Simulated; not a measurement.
# H2O on Nb(110), hollow start, 2x2 cell: work function, bands and core levels, part 2 of 6

Wanted: core-level shifts and unfolded surface bands for H2O on Nb(110), hollow start, 2x2 cell.

DFT, PBE, plane-wave PAW, default files, scalar-relativistic.

So far, work function, upper face (eV): step 2 (the clean face) 4.48.

## (3) Relaxation

System of this step: Nb16H2O. The cell holds 19 atoms: 2 H, 1 O and 16 Nb. Cell: a = 6.620 Å, b = 5.733 Å, c = 23.722 Å, α = 90.0°, β = 90.0°, γ = 54.7°. It derives from Nb. How the cell was made: adsorbate; added: H2O; site: hollow; coverage 0.25 monolayer; cell: 2x2; on one face. Regions: ad, 3 atoms (2 H and 1 O); L1, 4 atoms (4 Nb); L2, 4 atoms (4 Nb); L3, 4 atoms (4 Nb); rest, 4 atoms (4 Nb). Vacuum lies along c.

The cut or typed positions aren't at rest, and spectra shift with geometry, so the relaxation comes first. 8 atoms are held to stand for the bulk. A dipole correction cancels the field between unlike faces.

File input.yaml:

```yaml
crystal:
  lattice:
    - [6.62, 0.0, 0.0]
    - [3.31, 4.6810468915, 0.0]
    - [0.0, 0.0, 23.7215703372]
  atoms:
    - { symbol: H, position: [0.251824174, 0.231813713, 0.683832061] }
    - { symbol: H, position: [0.020637282, 0.231813713, 0.683832061] }
    - { symbol: O, position: [0.188344714, 0.125, 0.67329313] }
    - { symbol: Nb, position: [0.0, 0.0, 0.612167328] }
    - { symbol: Nb, position: [0.5, 0.0, 0.612167328] }
    - { symbol: Nb, position: [0.0, 0.5, 0.612167328] }
    - { symbol: Nb, position: [0.5, 0.5, 0.612167328] }
    - { symbol: Nb, position: [0.75, 0.5, 0.513500865] }
    - { symbol: Nb, position: [0.25, 0.5, 0.513500865] }
    - { symbol: Nb, position: [0.75, 0.0, 0.513500865] }
    - { symbol: Nb, position: [0.25, 0.0, 0.513500865] }
    - { symbol: Nb, position: [0.0, 0.0, 0.414834402] }
    - { symbol: Nb, position: [0.5, 0.0, 0.414834402] }
    - { symbol: Nb, position: [0.0, 0.5, 0.414834402] }
    - { symbol: Nb, position: [0.5, 0.5, 0.414834402] }
    - { symbol: Nb, position: [0.75, 0.5, 0.316167939] }
    - { symbol: Nb, position: [0.25, 0.5, 0.316167939] }
    - { symbol: Nb, position: [0.75, 0.0, 0.316167939] }
    - { symbol: Nb, position: [0.25, 0.0, 0.316167939] }
kpoints:
  mp_grid: { grid: [6, 6, 1] }
scf:
  occupations: { method: fermi_dirac, width: 0.05 }
  n_extra_bands: 15
hamiltonian:
  xc: pbe
  pseudopotentials: { kind: paw }
output:
  forces: true
  write_potential: true
  volumetric_format: []
efield:
  axis: 3
  dipole_correction: true
relax:
  f_tol: 0.03
  max_steps: 45
  constraints: [{ sites: [11, 12, 13, 14, 15, 16, 17, 18] }]
```

Launch:

```console
$ dft run input.yaml --threads 8 --pin off --max-ram 20480MiB --backend cpu --events-out ev --progress --plain --runs-dir out
```

Numbers of over 12 decimals in the logs are rounded to 6 here.

What it wrote:

```text
[...]
Crystal: 19 atoms, lattice volume = 735.097 Å³
Basis set: ecut = 420 eV, 14383 PW (Γ), exchange–correlation on 90×80×320 points (8 copies of the dense FFT grid, shifted against one another)
Bands: 123, of which v1, the nominal top of the filled ones, is band 108 counted from 1 (107 counted from 0)
Symmetry: 1 space group operations
[...]
k-points: 20 of 36 (time reversal used)
[...]
SCF iter   1: F=—  HF=-73426.923884 eV  |F-HF|=—  |Δ(HF+E_count)|=         —  Δρ=8.96e-3  dr2=8.58e0  ethr=1.77e-3  p=0.177 e·Å  D=4.37e-2 V/Å  ΔV_dip=-1.04 eV  dr2_dipole=3.20e-1  V_vac-E_F(+/−)=3.84/4.88 eV  ⟨swp⟩=9.6  Hψ=11652  notcnv=0  defer=5
[...]
SCF iter   6: F=-73426.616326 eV  HF=-73426.616330 eV  |F-HF|=4.01e-6  |Δ(HF+E_count)|=   7.58e-6  Δρ=1.90e-5  dr2=7.21e-6  ethr=1.04e-8  p=0.144 e·Å  D=3.55e-2 V/Å  ΔV_dip=-0.84 eV  dr2_dipole=5.70e-7  V_vac-E_F(+/−)=3.67/4.52 eV  ⟨swp⟩=14.3  Hψ=25890  notcnv=0
SCF 1 converged in 6 iterations: F = -73426.616326 eV  dr2 = 7.21e-6
[...]
relax step   1: F+E_penalty+E_count = -73426.61632610 eV  Δ(F+E_penalty+E_count) = +0.000e0 eV  max|allowed force component| = 4.076e0 eV/Å  Δτ_max = 0.0000 Å  (6 SCF iters, dr2 threshold 2.25e-5 eV, accepted)
[...]
SCF iter   6: F=-73427.527101 eV  HF=-73427.527104 eV  |F-HF|=2.74e-6  |Δ(HF+E_count)|=   1.32e-5  Δρ=2.99e-5  dr2=1.17e-5  ethr=4.63e-8  p=0.166 e·Å  D=4.09e-2 V/Å  ΔV_dip=-0.97 eV  dr2_dipole=1.77e-7  V_vac-E_F(+/−)=3.56/4.53 eV  ⟨swp⟩=12.2  Hψ=25111  notcnv=0
SCF 2 converged in 6 iterations: F = -73427.527101 eV  dr2 = 1.17e-5
[...]
relax step   2: F+E_penalty+E_count = -73427.52710084 eV  Δ(F+E_penalty+E_count) = -9.108e-1 eV  max|allowed force component| = 7.747e-1 eV/Å  Δτ_max = 0.1948 Å  (6 SCF iters, dr2 threshold 1.00e-4 eV, accepted)
[...]
SCF iter   6: F=-73427.727463 eV  HF=-73427.727462 eV  |F-HF|=4.17e-7  |Δ(HF+E_count)|=   9.72e-6  Δρ=2.16e-5  dr2=5.75e-6  ethr=1.74e-8  p=0.170 e·Å  D=4.18e-2 V/Å  ΔV_dip=-0.99 eV  dr2_dipole=7.63e-8  V_vac-E_F(+/−)=3.54/4.54 eV  ⟨swp⟩=14.2  Hψ=25554  notcnv=0
SCF 3 converged in 6 iterations: F = -73427.727463 eV  dr2 = 5.75e-6
relax step   3: F+E_penalty+E_count = -73427.72746253 eV  Δ(F+E_penalty+E_count) = -2.004e-1 eV  max|allowed force component| = 5.296e-1 eV/Å  Δτ_max = 0.1947 Å  (6 SCF iters, dr2 threshold 3.75e-5 eV, accepted)
[... from here on, the SCF cycles and remarks between the steps are left out ...]
relax step   4: F+E_penalty+E_count = -73427.81830035 eV  Δ(F+E_penalty+E_count) = -9.084e-2 eV  max|allowed force component| = 3.037e-1 eV/Å  Δτ_max = 0.2000 Å  (6 SCF iters, dr2 threshold 1.75e-5 eV, accepted)
relax step   5: F+E_penalty+E_count = -73427.87613616 eV  Δ(F+E_penalty+E_count) = -5.784e-2 eV  max|allowed force component| = 6.027e-1 eV/Å  Δτ_max = 0.2000 Å  (6 SCF iters, dr2 threshold 3.03e-5 eV, accepted)
relax step   6: F+E_penalty+E_count = -73427.94770460 eV  Δ(F+E_penalty+E_count) = -7.157e-2 eV  max|allowed force component| = 5.460e-1 eV/Å  Δτ_max = 0.1960 Å  (6 SCF iters, dr2 threshold 1.00e-4 eV, accepted)
relax step   7: F+E_penalty+E_count = -73428.02425162 eV  Δ(F+E_penalty+E_count) = -7.655e-2 eV  max|allowed force component| = 8.151e-1 eV/Å  Δτ_max = 0.1952 Å  (5 SCF iters, dr2 threshold 1.00e-4 eV, accepted)
relax step   8: F+E_penalty+E_count = -73428.08907253 eV  Δ(F+E_penalty+E_count) = -6.482e-2 eV  max|allowed force component| = 3.246e-1 eV/Å  Δτ_max = 0.1947 Å  (5 SCF iters, dr2 threshold 1.00e-4 eV, accepted)
relax step   9: F+E_penalty+E_count = -73428.13372666 eV  Δ(F+E_penalty+E_count) = -4.465e-2 eV  max|allowed force component| = 4.163e-1 eV/Å  Δτ_max = 0.1920 Å  (6 SCF iters, dr2 threshold 1.67e-5 eV, accepted)
relax step  10: F+E_penalty+E_count = -73428.16974472 eV  Δ(F+E_penalty+E_count) = -3.602e-2 eV  max|allowed force component| = 1.629e-1 eV/Å  Δτ_max = 0.1925 Å  (5 SCF iters, dr2 threshold 2.75e-5 eV, accepted)
relax step  11: F+E_penalty+E_count = -73428.19964332 eV  Δ(F+E_penalty+E_count) = -2.990e-2 eV  max|allowed force component| = 1.210e-1 eV/Å  Δτ_max = 0.1940 Å  (7 SCF iters, dr2 threshold 4.06e-6 eV, accepted)
relax step  12: F+E_penalty+E_count = -73428.22102791 eV  Δ(F+E_penalty+E_count) = -2.138e-2 eV  max|allowed force component| = 1.364e-1 eV/Å  Δτ_max = 0.1950 Å  (6 SCF iters, dr2 threshold 2.24e-6 eV, accepted)
relax step  13: F+E_penalty+E_count = -73428.23498997 eV  Δ(F+E_penalty+E_count) = -1.396e-2 eV  max|allowed force component| = 1.422e-1 eV/Å  Δτ_max = 0.1972 Å  (6 SCF iters, dr2 threshold 1.03e-5 eV, accepted)
relax step  14: F+E_penalty+E_count = -73428.24630789 eV  Δ(F+E_penalty+E_count) = -1.132e-2 eV  max|allowed force component| = 1.393e-1 eV/Å  Δτ_max = 0.1939 Å  (5 SCF iters, dr2 threshold 2.02e-5 eV, accepted)
relax step  15: F+E_penalty+E_count = -73428.24907407 eV  Δ(F+E_penalty+E_count) = -2.766e-3 eV  max|allowed force component| = 5.365e-2 eV/Å  Δτ_max = 0.1153 Å  (5 SCF iters, dr2 threshold 1.86e-5 eV, accepted)
relax step  16: F+E_penalty+E_count = -73428.24963013 eV  Δ(F+E_penalty+E_count) = -5.561e-4 eV  max|allowed force component| = 4.084e-2 eV/Å  Δτ_max = 0.0190 Å  (6 SCF iters, accepted)
SCF iter   1: F=—  HF=-73428.250777 eV  |F-HF|=—  |Δ(HF+E_count)|=         —  Δρ=7.29e-4  dr2=3.43e-3  ethr=1.13e-5  p=0.192 e·Å  D=4.73e-2 V/Å  ΔV_dip=-1.12 eV  dr2_dipole=2.71e-4  V_vac-E_F(+/−)=3.43/4.55 eV  ⟨swp⟩=3.0  Hψ=4326  notcnv=0  defer=18
[...]
SCF iter   6: F=-73428.249908 eV  HF=-73428.249908 eV  |F-HF|=2.62e-8  |Δ(HF+E_count)|=   1.88e-8  Δρ=2.42e-6  dr2=6.84e-8  ethr=4.63e-11  p=0.191 e·Å  D=4.71e-2 V/Å  ΔV_dip=-1.12 eV  dr2_dipole=2.06e-9  V_vac-E_F(+/−)=3.43/4.55 eV  ⟨swp⟩=10.1  Hψ=21051  notcnv=0
SCF 17 converged in 6 iterations: F = -73428.249908 eV  dr2 = 6.84e-8
relax step  17: F+E_penalty+E_count = -73428.24990798 eV  Δ(F+E_penalty+E_count) = -2.778e-4 eV  max|allowed force component| = 2.253e-2 eV/Å  Δτ_max = 0.0200 Å  (6 SCF iters, accepted)
NSCF: frozen V_eff on 20 k-points
[...]
SCF converged after 6 iterations
Free energy (F): -73428.249908 eV
[...]
Internal energy: -73428.084131 eV  (E = F + TS)
E sigma→0 (E₀):  -73428.167019 eV
Entropy (-TS):   -0.165777 eV (-8.725 meV/atom)
Fermi energy:    4.909601 eV
Dipole field:    D = 0.047052 V/Å  (p = 0.191145 e·Å, saw-weighted, corrected)
Work function:   Φ+ = 3.4311 eV   Φ− = 4.5472 eV
[...]
--- Forces (eV/Å), atoms counted from 1 ---
  atom   1  H     -0.00209148    -0.01628330    -0.00135036
  atom   2  H     -0.01515257    -0.00505393     0.00145838
  atom   3  O      0.01497689     0.02253065     0.00564265
  atom   4  Nb    -0.00400682     0.00152081     0.00336312
  atom   5  Nb     0.00357497    -0.00106414     0.00556019
  atom   6  Nb     0.00331216    -0.00440137    -0.00850256
  atom   7  Nb     0.00134293    -0.00810575     0.00049118
  atom   8  Nb    -0.00340772    -0.00786384    -0.00352450
  atom   9  Nb    -0.00068769    -0.00754583    -0.00109545
  atom  10  Nb     0.00115252     0.01176288    -0.00324269
  atom  11  Nb     0.00047356     0.00571246    -0.00823655
  atom  12  Nb    -0.01047670     0.00384026    -0.39506146
  atom  13  Nb     0.00959789     0.00362624    -0.39511719
  atom  14  Nb     0.00022898    -0.00288391    -0.35577751
  atom  15  Nb     0.00180068     0.00470109    -0.53802456
  atom  16  Nb    -0.03336424     0.00261774     0.43713140
  atom  17  Nb     0.03218263     0.00234323     0.43647977
  atom  18  Nb     0.00000942    -0.04823244     0.41749710
  atom  19  Nb     0.00046708     0.04279591     0.40240145
  max |Σ_I F_I| component: 9.24e-5 eV/Å
--- Band table (eV; the first three rows and the last of 20) ---
  k-point 0: bands = [... 104 lower, 5.0876, 5.1046, 5.1189, 5.2134, 5.4785, 5.5120, 6.4114, 6.4520, ... 11 higher]
  k-point 1: bands = [... 104 lower, 5.0508, 5.0601, 5.1593, 5.2651, 5.2664, 5.3724, 5.7468, 5.7994, ... 11 higher]
  k-point 2: bands = [... 104 lower, 4.7723, 4.8502, 4.9883, 5.0735, 5.0794, 5.1350, 5.1902, 5.3308, ... 11 higher]
  k-point 19: bands = [... 104 lower, 4.5094, 4.5503, 4.5843, 4.6201, 4.6686, 4.6803, 5.0128, 5.1266, ... 11 higher]
--- Relaxed structure (17 steps of the walk, 17 accepted, 0 SCFs on fresh bases) ---
  F+E_penalty+E_count = -73428.24990798 eV   max|allowed force component| = 2.253e-2 eV/Å
  atoms:
    - { symbol: H, position: [0.038927, 0.647412, 0.721733] }
    - { symbol: H, position: [-0.190830, 0.634342, 0.721122] }
    - { symbol: O, position: [-0.011749, 0.519621, 0.714392] }
    - { symbol: Nb, position: [9.718235581088287e-5, 0.000452846, 0.606615] }
    - { symbol: Nb, position: [0.499163, 0.000605289, 0.606632] }
    - { symbol: Nb, position: [0.00126447, 0.497406, 0.614721] }
    - { symbol: Nb, position: [0.498501, 0.502632, 0.607190] }
    - { symbol: Nb, position: [0.748757, 0.500315, 0.513978] }
    - { symbol: Nb, position: [0.250956, 0.500282, 0.513939] }
    - { symbol: Nb, position: [0.751917, -0.00391913, 0.513445] }
    - { symbol: Nb, position: [0.248121, 0.0037129, 0.513261] }
    - { symbol: Nb, position: [0.0, 0.0, 0.414834402] }
    - { symbol: Nb, position: [0.5, 0.0, 0.414834402] }
    - { symbol: Nb, position: [0.0, 0.5, 0.414834402] }
    - { symbol: Nb, position: [0.500000, 0.5, 0.414834402] }
    - { symbol: Nb, position: [0.75, 0.5, 0.316167939] }
    - { symbol: Nb, position: [0.25, 0.5, 0.316167939] }
    - { symbol: Nb, position: [0.750000, 0.0, 0.316167939] }
    - { symbol: Nb, position: [0.25, 0.0, 0.316167939] }
```

It took 2.9 min on 8 threads of Intel Xeon 6975P-C (Granite Rapids), shared host; peak memory 3.9 GiB.

Step by step:

```csv
step,energy less that of the first step (eV),largest force component (eV/Å)
1,0.0000,4.0760
2,-0.9108,0.7747
3,-1.1111,0.5296
4,-1.2020,0.3037
5,-1.2598,0.6027
6,-1.3314,0.5460
7,-1.4079,0.8151
8,-1.4727,0.3246
9,-1.5174,0.4163
10,-1.5534,0.1629
11,-1.5833,0.1210
12,-1.6047,0.1364
13,-1.6187,0.1422
14,-1.6300,0.1393
15,-1.6327,0.0537
16,-1.6333,0.0408
17,-1.6336,0.0225
```

The atoms that moved most (Å):

```csv
atom,dx,dy,dz,length
H1,-0.034,1.945,0.899,2.143
O3,-0.018,1.847,0.975,2.089
H2,-0.068,1.884,0.885,2.083
Nb4,0.002,0.002,-0.132,0.132
Nb5,-0.004,0.003,-0.131,0.131
Nb7,-0.001,0.012,-0.118,0.119
Nb6,0.000,-0.012,0.061,0.062
Nb10,0.000,-0.018,-0.001,0.018
```

Numbers from this step:

```
free energy               : -73428.2499 eV
energy at zero smearing   : -73428.1670 eV
smearing term TS          : 0.1658 eV
Fermi energy              : 4.910 eV
symmetry operations       : 1
work function, upper face : 3.431 eV
work function, lower face : 4.547 eV
```

The relaxation ends 86 meV an atom lower, with a largest force component of 0.023 eV/Å on the free atoms. For the work function, upper face, step 2 gave 4.48 eV; this run, with 19 atoms, gives 3.43 eV (-23 %).

[end of part 2 of 6]

[Logs are printed without paths, hosts, clocks, repeated set-up lines and the standing remarks that a program may print on its own settings, such as how far it seeks lower states.]

[Hosts, paths, dates, database ids (printed as entryN), source tags and the programs' standing remarks are cut or masked in the printed files.]

[Maps of the electrostatic potential energy from the program leave out the sawtooth potential of an applied field or a dipole correction, so their vacuum need not be flat; work functions include it.]
